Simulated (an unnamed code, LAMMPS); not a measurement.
# A vacancy of Si at several sites of amorphous SiO1.9 (78 atoms), part 2 of 4

At which site of amorphous SiO1.9 (78 atoms) does a vacancy of Si cost least, and what about the site decides it?

unnamed code; Kohn-Sham DFT, PBE, PAW (set soft_2), plane waves.

The cell: 27 Si and 51 O. The quench rate of 20 K/ps is many orders above laboratory rates. The starting topology of bonds comes from the classical model. Sampling is at Γ alone, for a cell whose shortest periodic width is 11 Å.

So far. Step 2 (Single point at the start): The r.m.s. force at the start is 1.7 eV/Å. Step 3 (Relaxation): The relaxation converged after 18 steps, 20.0 eV below its start, with a largest force component of 0.048 eV/Å.

## (4) Single point at the relaxed geometry

The electronic structure is read at the final geometry, in a run of its own.

The input, input.yaml:

```yaml
crystal:
  lattice:
    - [10.5018, 0.0, 0.0]
    - [0.0, 10.5018, 0.0]
    - [0.0, 0.0, 10.5018]
  atoms:
    - { symbol: Si, position: [0.06731, 0.2137, 0.39984] }
    - { symbol: Si, position: [0.97828, 0.66202, 0.44044] }
    - { symbol: Si, position: [0.03404, 0.94111, 0.54619] }
    - { symbol: Si, position: [0.34373, 0.30878, 0.47506] }
    - { symbol: Si, position: [0.71257, 0.09421, 0.26433] }
    - { symbol: Si, position: [0.48071, 0.10797, 0.45536] }
    [... 66 atom lines left out ...]
    - { symbol: O, position: [0.7595, 0.2186, 0.18608] }
    - { symbol: O, position: [0.92102, 0.98845, 0.64692] }
    - { symbol: O, position: [0.86318, 0.44009, 0.21142] }
    - { symbol: O, position: [0.76059, 0.37775, 0.57236] }
    - { symbol: O, position: [0.67796, 0.58401, 0.1394] }
    - { symbol: O, position: [0.57597, 0.79086, 0.26369] }
kpoints:
  mp_grid: { grid: [1, 1, 1] }
hamiltonian:
  xc: pbe
scf:
  occupations: { method: fermi_dirac, width: 0.025 }
output:
  forces: true
  stress: true
  populations: true
  dos:
    method: { smearing: { sigma: 0.15 } }
    de: 0.1
    projected: { site_lists: { O: [O], Si: [Si] } }
  eigenvalues: true
  write_density: true
  write_potential: true
  volumetric_format: npy
```

Launch:

```console
$ dft run input.yaml --threads 4 --pin off --max-ram 8192MiB --backend cpu --events-out ev --progress --plain --runs-dir out
```

Numbers of over 12 decimals in the logs are rounded to 6 here.

Output:

```text
[...]
Crystal: 78 atoms, lattice volume = 1158.220 Å³
Basis set: ecut = 420 eV, 22647 PW (Γ), exchange–correlation on 144×144×144 points (8 copies of the dense FFT grid, shifted against one another)
Bands: 285, of which v1, the nominal top of the filled ones, is band 207 counted from 1 (206 counted from 0)
Symmetry: 1 space group operations
[...]
k-points: 1
[...]
SCF iter   1: F=—  HF=-46174.071171 eV  |F-HF|=—  |Δ(HF+E_count)|=         —  Δρ=4.96e-3  dr2=7.96e-1  ethr=1.77e-3  ⟨swp⟩=6.0  Hψ=1369  notcnv=0  defer=39
[...]
SCF iter  11: F=-46173.811936 eV  HF=-46173.811936 eV  |F-HF|=2.76e-10  |Δ(HF+E_count)|=  6.11e-10  Δρ=1.98e-6  dr2=4.62e-8  ethr=2.42e-11  ⟨swp⟩=20.0  Hψ=2600  notcnv=0
SCF 1 converged in 11 iterations: F = -46173.811936 eV  dr2 = 4.62e-8
[...]
WARN: The input density's exchange-correlation potential varies sharply where the density is thin. Do not read a vacuum level from v_tot or v_xc, or from such a field of the output density. On a cell that repeats whose density bears no net charge and no dipole along the vacuum's axis use v_es (v_loc + v_h of the components); [...]
SCF converged after 11 iterations
Free energy (F): -46173.811936 eV
[...]
Internal energy: -46173.811936 eV  (E = F + TS)
E sigma→0 (E₀):  -46173.811936 eV
Fermi energy:    5.195888 eV
[...]
--- Forces (eV/Å), atoms counted from 1 ---
  atom   1  Si    -0.01586996    -0.01034658    -0.01344069
  atom   2  Si    -0.01037550     0.00846702    -0.00485297
  atom   3  Si     0.01774402     0.01442985    -0.01261114
  atom   4  Si    -0.00844079    -0.02044969     0.00872799
  atom   5  Si    -0.00032444    -0.00280693     0.00078296
  atom   6  Si    -0.00206192     0.00226903     0.01168833
  atom   7  Si     0.02632871     0.00015453    -0.01089220
  atom   8  Si     0.01125766    -0.01667399    -0.01433392
  atom   9  Si     0.02355315    -0.00040278     0.00266808
  atom  10  Si    -0.00089285     0.00488392    -0.00761071
  atom  11  Si    -0.01117877    -0.00285795     0.00417035
  atom  12  Si     0.01027077     0.00024770     0.00056466
  atom  13  Si    -0.01619999     0.00627776     0.01322636
  atom  14  Si     0.01170756     0.00107999    -0.01283058
[...]
atom  77  O      0.01056774     0.00213715    -0.01825423
  atom  78  O      0.00520728    -0.00597291     0.01547076
  max |Σ_I F_I| component: 6.54e-5 eV/Å
--- Stress (GPa, compression-positive) ---
       -2.709719      -0.644781       0.286877
       -0.644782      -1.669634      -0.172221
        0.286876      -0.172222      -0.893493
  P = ⅓ Tr σ = -1.7576 GPa (-17.576 kbar)
--- Band table (eV) ---
[...]
--- Löwdin populations: 78 sites ---
  site symbol       q [e]
     0     Si      2.2270
     1     Si      2.2281
     2     Si      2.2504
[...]
77      O      6.7722
  spilling = 0.013618 (of n_electrons = 414.000000)
```

It took 15 s on 4 threads of Arm Neoverse V1, shared host; peak memory 1.3 GiB.

The program notes that the exchange-correlation potential is rough where the density is thin.

Read from the output:

| Property | Result |
| --- | --- |
| free energy | -46173.8119 eV |
| free energy per atom | -591.9719 eV/atom |
| SCF cycles | 11 |
| pressure | -1.758 GPa |
| r.m.s. force component | 0.01555 eV/Å |
| longest force | 0.05936 eV/Å |
| Fermi energy | 5.196 eV |
| gap (highest filled to lowest empty level) | 1.419 eV |
| spilling of the projection | 0.01362 |

Löwdin charges by element and coordination (they lack the spilled electrons, 0.072 e an atom on average):

```csv
element,coordination,atoms,mean charge (e),spread,least,most
O,all,51,-0.77,0.0181,-0.793,-0.716
O,2,49,-0.772,0.015,-0.793,-0.719
O,3,2,-0.717,0.0016,-0.719,-0.716
Si,all,27,1.66,0.249,0.855,1.79
Si,2,1,0.907,0,0.907,0.907
Si,3,3,1.28,0.367,0.855,1.75
Si,4,22,1.75,0.066,1.46,1.79
Si,5,1,1.70,0,1.70,1.70
```

States in the cell by windows of 1 eV, zero at the Fermi level; the larger projections on atomic orbitals stand beside the total:

```csv
from (eV),to (eV),total,O p,Si p,Si s
-14,-13,3.4,2.2,0.2,0.9
-13,-12,10.6,7.0,0.5,2.6
-12,-11,14.6,9.9,1.2,2.8
-11,-10,18.2,13.0,2.3,2.2
-10,-9,27.9,21.2,5.1,0.9
-9,-8,28.5,22.0,5.2,0.3
-8,-7,26.1,21.4,3.0,0.3
-7,-6,45.4,39.9,3.2,0.2
-6,-5,60.5,55.9,2.4,0.2
-5,-4,52.3,49.5,1.3,0.2
-4,-3,18.5,17.6,0.4,0.1
-3,-2,0.8,0.3,0.2,0.2
-2,-1,3.3,1.0,0.9,1.2
-1,0,2.0,0.4,0.6,0.8
0,1,2.0,0.3,0.2,0.9
1,2,5.0,0.8,2.4,1.1
2,3,10.2,1.2,3.7,3.0
3,4,20.0,2.1,9.2,3.3
4,5,30.0,3.4,14.2,3.5
```

Between -25 and -14 eV lie 102 more states.

The levels nearest the highest filled one (over half full), pooled over k-points and spins:

```csv
level less the highest filled one (eV),occupation
-2.70,2
-2.60,2
-2.54,2
-1.27,2
-0.862,2
0,2
1.42,0
2.15,0
2.45,0
2.69,0
2.92,0
3.27,0
```

Valence density in the bc plane at fractional x = 0.616, with atoms of Si and O within 0.2 Å of it. It is the smooth field of the valence electrons, not physical close to the nuclei.

Ten steps, logarithmic in the rise over the least value, from '_' (0.0 e/Å³) to '@' (6.7 e/Å³), each cell a mean:
```
::..______________________..::--==++==----==##%%%%**==----::
--::..________________....::--++****++--::::==++++==----====
--::..______________..::::--==++####++--....::------::--====
::..____________..::::------==++++++==::..::--==++==::------
..____________..::----==--::::------::..::==##%%##**==--::::
______________..::--====--::--====--::..--++%%@@@@**==::....
______________....::--------==****++==::--++##@@%%++--..____
____........____........::--++%%@@%%**------++++++--..______
__..::::::..________....::--++%%@@%%**==::::----::..________
__..::::::..______....::::--++**##**==--::--==--::..________
____........____....----------====--::::--++****==::________
__....::::..____..::--==--::::--::....::==**%%##++::..______
..::--====--::....::--==----====--::....--++##**==::..______
..==**%%%%**--......::----==++**++--::..::--==--::..________
::==##@@@@##==::____....::==**####==::..__..::::::....______
::==**%%%%**--..________..--++****==::..__..--====--::..__..
::--==++++==::..__________::------::..__..--++####++--......
--------::::..______________..............--**%%%%**==::::::
****==--......________________..::----::..--++####**==--==++
@@%%**--....________________..::==++++==::::--==++==--==**%%
@@%%**--..__________________..--++****++--::::--------==**%%
**++--..____________________..--==****++----==++++==----==++
::::..______________________..::--====--==++##%%%%**==::::::
..__________________________..::--------==**%%@@@@##==::....
```
Columns run along b (10.5 Å), rows up along c (10.5 Å). Atoms in or near the plane, at fractional coordinates: Si at (0.44, 0.51), Si at (0.88, 0.87), Si at (0.45, 0.79), O at (0.01, 0.16), O at (0.12, 0.39), O at (0.54, 0.65), O at (0.78, 0.76), O at (0.78, 0.01).

Electrostatic potential energy in the bc plane at fractional x = 0.616, with atoms of Si and O within 0.2 Å of it. With pseudopotentials it is smooth inside the atoms' cores, unlike the true potential.

Ten even steps from '0' (-45 eV) to '9' (9 eV), each cell a mean:
```
999999999999999987667842267789
999999999999999866788887642468
999999999998777755899998500037
999999999987311478999997500037
999999999985000168999953343468
999999999986100378999720158889
999999999998645667888732379999
999999999999887312787777899999
999999999999887201687778999999
999999999998666656888889999999
999999999986101578999867999999
999999999984000378999634899999
999889999986201589999866999999
996337999998766689999999999999
984004999999986459999999999999
996337999999998679999999999999
988789999999999999999985589999
987788999999999999999962258899
678889999999999999999985455787
027999999999999998899987411462
127999999999999985678887300362
689999999999999985446787644687
999999999999999874003642267899
999999999999999874114610048899
```
Columns run along b (10.5 Å; values clipped at the 3rd and 97th percentile), rows up along c (10.5 Å). Atoms in or near the plane, at fractional coordinates: Si at (0.44, 0.51), Si at (0.88, 0.87), Si at (0.45, 0.79), O at (0.01, 0.16), O at (0.12, 0.39), O at (0.54, 0.65), O at (0.78, 0.76), O at (0.78, 0.01).

The highest filled and lowest empty levels differ by 1.42 eV (at Γ alone); a semilocal functional tends to put such gaps too low. In a disordered cell it changes from sample to sample, and tail or defect levels can set it. Mean Löwdin charges: O -0.77, Si +1.66 e (they miss 1.4 % of the electrons, so they add up to more than the cell's charge). The largest share in the top eV of filled states is Si s (43 % of the projected weight), and in the lowest eV of empty states Si s (43 % of the projected weight).

(Continued in part 3 of 4.)

[Logs are printed without paths, hosts, clocks, repeated set-up lines and the standing remarks that a program may print on its own settings, such as how far it seeks lower states.]

[Hosts, paths, dates, database ids (printed as entryN), source tags and the programs' standing remarks are cut or masked in the printed files.]
